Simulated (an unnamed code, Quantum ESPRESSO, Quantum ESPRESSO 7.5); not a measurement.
# Evanescent states of LiCl, rock salt type, lattice constant set to 4.87 Å

Aim: how fast states decay in the gap of LiCl, rock salt type, lattice constant set to 4.87 Å.

Method: plane-wave DFT, LDA, GBRV ultrasoft pseudopotentials (cross-check by the unnamed code with PAW datasets), in Quantum ESPRESSO 7.5.

The structure was built from a prototype and need not be the compound's stable phase.

### 1. Starting point

Symmetry: Fm-3m, No. 225, cubic system. The conventional cell has a = 4.870 Å, b = 4.870 Å, c = 4.870 Å, α = 90.00°, β = 90.00°, γ = 90.00°. Nearest to Li lie 6 Cl at 2.44 Å. Cl has 6 Li at 2.44 Å nearest. Farther neighbours and most contacts between anions are not listed.

Structure file:

```cif
data_structure
_symmetry_space_group_name_H-M 'Fm-3m'
_symmetry_Int_Tables_number 225
_cell_length_a 4.8700
_cell_length_b 4.8700
_cell_length_c 4.8700
_cell_angle_alpha 90.000
_cell_angle_beta 90.000
_cell_angle_gamma 90.000
_cell_volume 115.50
loop_
_atom_site_label
_atom_site_type_symbol
_atom_site_symmetry_multiplicity
_atom_site_Wyckoff_symbol
_atom_site_fract_x
_atom_site_fract_y
_atom_site_fract_z
_atom_site_occupancy
Li1 Li 4 a 0.00000 0.00000 0.00000 1
Cl1 Cl 4 b 0.00000 0.50000 0.00000 1
```

### 2. Self-consistent run

pwcond needs a cell whose third axis lies along the current and stands perpendicular to the other two.

File scf.in:

```
&control
  prefix = 'scf'
  outdir = './out'
  pseudo_dir = './pseudo'
  calculation = 'scf'
  tprnfor = .true.
/
&system
  ibrav = 0
  nat = 4
  ntyp = 2
  ecutwfc = 40
  ecutrho = 200
  occupations = 'fixed'
  nbnd = 14
/
&electrons
  conv_thr = 1e-09
  mixing_beta = 0.6
  electron_maxstep = 120
/
ATOMIC_SPECIES
  Li  6.9400  li_lda_v1.4.uspp.F.UPF
  Cl  35.4500  cl_lda_v1.4.uspp.F.UPF
CELL_PARAMETERS angstrom
  3.44361002437849 0.00000000000000 0.00000000000000
  0.00000000000000 3.44361002437849 0.00000000000000
  0.00000000000000 0.00000000000000 4.87000000000000
ATOMIC_POSITIONS crystal
  Li  0.000000000000 0.000000000000 0.000000000000
  Cl  0.500000000000 0.500000000000 0.000000000000
  Li  0.500000000000 0.500000000000 0.500000000000
  Cl  0.000000000000 0.000000000000 0.500000000000
K_POINTS automatic
  8 8 6 0 0 0
```

The run is started by

```sh
> OMP_NUM_THREADS=1 mpirun -n 2 pw.x -nk 2 -in scf.in > scf.out
```

The program printed:

```text
Program PWSCF v.7.5 starts
[citation notice left out]

     Parallel version (MPI & OpenMP), running on       2 processor cores
     Number of MPI processes:                 2
     Threads/MPI process:                     1

     MPI processes distributed on     1 nodes
[...]
Current dimensions of program PWSCF are:
     Max number of different atomic species (ntypx) = 10
     Max number of k-points (npk) =  40000
     Max angular momentum in pseudopotentials (lmaxx) =  4
     Found identity + ( -0.5000 -0.5000 -0.5000) symmetry
     This is a supercell, fractional translations are disabled
     Message from routine setup:
     using ibrav=0 with symmetry is DISCOURAGED, use correct ibrav instead

     K-points division:     npool     =       2
     Subspace diagonalization in iterative solution of the eigenvalue problem:
     a serial algorithm will be used

     G-vector sticks info
     --------------------
     sticks:   dense  smooth     PW     G-vecs:    dense   smooth      PW
     Sum         673     545    177                18713    13325    2373

     Using Slab Decomposition

     bravais-lattice index     =            0
     lattice parameter (alat)  =       6.5075  a.u.
     unit-cell volume          =     389.7207 (a.u.)^3
     number of atoms/cell      =            4
     number of atomic types    =            2
     number of electrons       =        20.00
     number of Kohn-Sham states=           14
     kinetic-energy cutoff     =      40.0000  Ry
     charge density cutoff     =     200.0000  Ry
     scf convergence threshold =      1.0E-09
     mixing beta               =       0.6000
     number of iterations used =            8  plain     mixing
     Exchange-correlation=  SLA  PZ   NOGX NOGC
                           (   1   1   0   0   0   0   0)

     celldm(1)=   6.507480  celldm(2)=   0.000000  celldm(3)=   0.000000
     celldm(4)=   0.000000  celldm(5)=   0.000000  celldm(6)=   0.000000

     crystal axes: (cart. coord. in units of alat)
               a(1) = (   1.000000   0.000000   0.000000 )
               a(2) = (   0.000000   1.000000   0.000000 )
               a(3) = (   0.000000   0.000000   1.414214 )

     reciprocal axes: (cart. coord. in units 2 pi/alat)
               b(1) = (  1.000000  0.000000  0.000000 )
               b(2) = (  0.000000  1.000000  0.000000 )
               b(3) = (  0.000000  0.000000  0.707107 )

     PseudoPot. # 1 for Li read from file:
     ./pseudo/li_lda_v1.4.uspp.F.UPF
     Pseudo is Ultrasoft, Zval =  3.0
     Generated by new atomic code, or converted to UPF format
     Using radial grid of  751 points,  5 beta functions with:
                l(1) =   0
                l(2) =   0
                l(3) =   0
                l(4) =   1
                l(5) =   1
     Q(r) pseudized with 10 coefficients,  rinner =    1.150   1.150   1.150

     PseudoPot. # 2 for Cl read from file:
     ./pseudo/cl_lda_v1.4.uspp.F.UPF
     Pseudo is Ultrasoft + core correction, Zval =  7.0
     Generated by new atomic code, or converted to UPF format
     Using radial grid of  909 points,  6 beta functions with:
                l(1) =   0
                l(2) =   0
                l(3) =   1
                l(4) =   1
                l(5) =   2
                l(6) =   2
     Q(r) pseudized with  8 coefficients,  rinner =    1.300   1.300   1.300
                                                       1.300   1.300

     atomic species   valence    mass     pseudopotential
     Li                3.00     6.94000     Li( 1.00)
     Cl                7.00    35.45000     Cl( 1.00)

     16 Sym. Ops., with inversion, found

   Cartesian axes

     site n.     atom                  positions (alat units)
         1        Li     tau(   1) = (   0.0000000   0.0000000   0.0000000  )
         2        Cl     tau(   2) = (   0.5000000   0.5000000   0.0000000  )
         3        Li     tau(   3) = (   0.5000000   0.5000000   0.7071068  )
         4        Cl     tau(   4) = (   0.0000000   0.0000000   0.7071068  )

     number of k points=    60
                       cart. coord. in units 2pi/alat
        k(    1) = (   0.0000000   0.0000000   0.0000000), wk =   0.0052083
        k(    2) = (   0.0000000   0.0000000   0.1178511), wk =   0.0104167
        k(    3) = (   0.0000000   0.0000000   0.2357023), wk =   0.0104167
        k(    4) = (   0.0000000   0.0000000  -0.3535534), wk =   0.0052083
        k(    5) = (   0.0000000   0.1250000   0.0000000), wk =   0.0208333
        k(    6) = (   0.0000000   0.1250000   0.1178511), wk =   0.0416667
        k(    7) = (   0.0000000   0.1250000   0.2357023), wk =   0.0416667
        k(    8) = (   0.0000000   0.1250000  -0.3535534), wk =   0.0208333
        k(    9) = (   0.0000000   0.2500000   0.0000000), wk =   0.0208333
        k(   10) = (   0.0000000   0.2500000   0.1178511), wk =   0.0416667
[...]
k(   60) = (  -0.5000000  -0.5000000  -0.3535534), wk =   0.0052083

     Dense  grid:    18713 G-vectors     FFT dimensions: (  30,  30,  45)

     Smooth grid:    13325 G-vectors     FFT dimensions: (  27,  27,  40)

     Estimated max dynamical RAM per process >      53.04 MB

     Estimated total dynamical RAM >     101.51 MB

     Initial potential from superposition of free atoms

     starting charge      19.0985, renormalised to      20.0000

     negative rho (up, down):  3.102E-02 0.000E+00
     Starting wfcs are   18 randomized atomic wfcs

     total cpu time spent up to now is        1.2 secs

     per-process dynamical memory:    29.5 Mb

     Self-consistent Calculation

     iteration #  1     ecut=    40.00 Ry     beta= 0.60
     Davidson diagonalization with overlap
     ethr =  1.00E-02,  avg # of iterations =  4.6

     Threshold (ethr) on eigenvalues was too large:
     Diagonalizing with lowered threshold

     Davidson diagonalization with overlap
     ethr =  1.61E-04,  avg # of iterations =  4.9

     negative rho (up, down):  2.938E-02 0.000E+00

     total cpu time spent up to now is        3.1 secs

     total energy              =     -95.71723953 Ry
     estimated scf accuracy    <       0.03560964 Ry

     iteration #  2     ecut=    40.00 Ry     beta= 0.60
[...]
negative rho (up, down):  2.883E-02 0.000E+00

[...]
total energy              =     -95.71722324 Ry
     estimated scf accuracy    <       0.00320736 Ry

     iteration #  3     ecut=    40.00 Ry     beta= 0.60
[...]
negative rho (up, down):  2.880E-02 0.000E+00

[...]
total energy              =     -95.71790976 Ry
     estimated scf accuracy    <       0.00002522 Ry

     iteration #  4     ecut=    40.00 Ry     beta= 0.60
[...]
c_bands:  1 eigenvalues not converged
     c_bands:  1 eigenvalues not converged
     c_bands:  1 eigenvalues not converged
[...]
negative rho (up, down):  2.875E-02 0.000E+00

[...]
total energy              =     -95.71799260 Ry
     estimated scf accuracy    <       0.00000489 Ry

     iteration #  5     ecut=    40.00 Ry     beta= 0.60
[...]
negative rho (up, down):  2.874E-02 0.000E+00

[...]
total energy              =     -95.71799308 Ry
     estimated scf accuracy    <       0.00000139 Ry

     iteration #  6     ecut=    40.00 Ry     beta= 0.60
[...]
negative rho (up, down):  2.874E-02 0.000E+00

[...]
total energy              =     -95.71799335 Ry
     estimated scf accuracy    <          1.7E-09 Ry

     iteration #  7     ecut=    40.00 Ry     beta= 0.60
[...]
negative rho (up, down):  2.873E-02 0.000E+00

[...]
total energy              =     -95.71799340 Ry
     estimated scf accuracy    <          1.7E-09 Ry

     iteration #  8     ecut=    40.00 Ry     beta= 0.60
[...]
negative rho (up, down):  2.873E-02 0.000E+00

[...]
End of self-consistent calculation

          k = 0.0000 0.0000 0.0000 (  1675 PWs)   bands (ev):

   -39.3113 -39.3019 -11.0325  -9.8209  -0.8535   1.4677   1.4677   2.9366
     2.9366   2.9366   9.9327  10.6000  10.8473  14.5938

          k = 0.0000 0.0000 0.1179 (  1675 PWs)   bands (ev):

   -39.3107 -39.3025 -10.9691  -9.9269  -0.5925   1.5513   1.5513   2.6698
     2.8192   2.8192  10.2876  10.7579  10.9684  14.0394

          k = 0.0000 0.0000 0.2357 (  1690 PWs)   bands (ev):

   -39.3089 -39.3042 -10.7860 -10.1921   0.1052   1.7885   1.7885   1.9683
     2.5157   2.5157  11.2266  11.2443  11.3658  12.9824

          k = 0.0000 0.0000-0.3536 (  1666 PWs)   bands (ev):

   -39.3065 -39.3065 -10.5089 -10.5089   1.0374   1.0374   2.1358   2.1358
     2.1358   2.1358  11.9865  12.0596  12.0596  12.7990

          k = 0.0000 0.1250 0.0000 (  1683 PWs)   bands (ev):

   -39.3106 -39.3019 -10.9618  -9.8284  -0.7228   1.1735   1.5623   2.5225
     2.7988   2.9431  10.2864  10.7448  11.4038  14.0029

          k = 0.0000 0.1250 0.1179 (  1673 PWs)   bands (ev):

   -39.3100 -39.3024 -10.9018  -9.9260  -0.5053   1.2927   1.6424   2.1310
     2.8354   2.8880  10.4526  10.8700  11.5231  13.8303

[...]
highest occupied, lowest unoccupied level (ev):     2.9431    9.4763

!    total energy              =     -95.71799340 Ry
     estimated scf accuracy    <          1.8E-11 Ry

     The total energy is the sum of the following terms:
     one-electron contribution =     -16.01027597 Ry
     hartree contribution      =      13.54137726 Ry
     xc contribution           =     -25.51206864 Ry
     ewald contribution        =     -67.73702606 Ry

     convergence has been achieved in   8 iterations

     negative rho (up, down):  2.873E-02 0.000E+00

     Forces acting on atoms (cartesian axes, Ry/au):

     atom    1 type  1   force =     0.00000000    0.00000000    0.00000000
     atom    2 type  2   force =     0.00000000    0.00000000    0.00000000
     atom    3 type  1   force =     0.00000000    0.00000000    0.00000000
     atom    4 type  2   force =     0.00000000    0.00000000    0.00000000

     Total force =     0.000000     Total SCF correction =     0.000000

[...]
=------------------------------------------------------------------------------=
   JOB DONE.
=------------------------------------------------------------------------------=
```

Elapsed: 12 s, on 2 MPI ranks of Intel Xeon Platinum 8488C (Sapphire Rapids), shared host; peak memory 0.2 GiB.

Numbers from this step:

```
free energy                          : -1302.3096 eV
valence top, on the run's zero       : 2.943 eV
conduction bottom, on the run's zero : 9.476 eV
gap by band count                    : 6.533 eV
```

The program's own clock; routines nest. Time by routine:

```
     routine  wall time (s)  calls
       PWSCF          11.46      1
   electrons          10.12      1
     c_bands           8.75      9
     cegterg           7.56    270
       h_psi           6.07   1689
        fftw           5.18  32206
    vloc_psi           5.16   1689
    sum_band           1.18      9
    init_run           1.06      1
      calbec           0.64   2079
h_psi:calbec           0.49   1689
     wfcinit           0.43      1
  add_vuspsi           0.37   1689
       s_psi           0.36   1689
```

The run needed 8 iterations to bring the estimated error under 1e-09 Ry.

(Part 1 of 4 ends here.)

[Logs are printed without paths, hosts, clocks, repeated set-up lines and the standing remarks that a program may print on its own settings, such as how far it seeks lower states.]

[Hosts, paths, dates, database ids (printed as entryN), source tags and the programs' standing remarks are cut or masked in the printed files.]

[Maps of the electrostatic potential energy from the unnamed code leave out the sawtooth potential of an applied field or a dipole correction, so their vacuum need not be flat; planar profiles and work functions include it.]
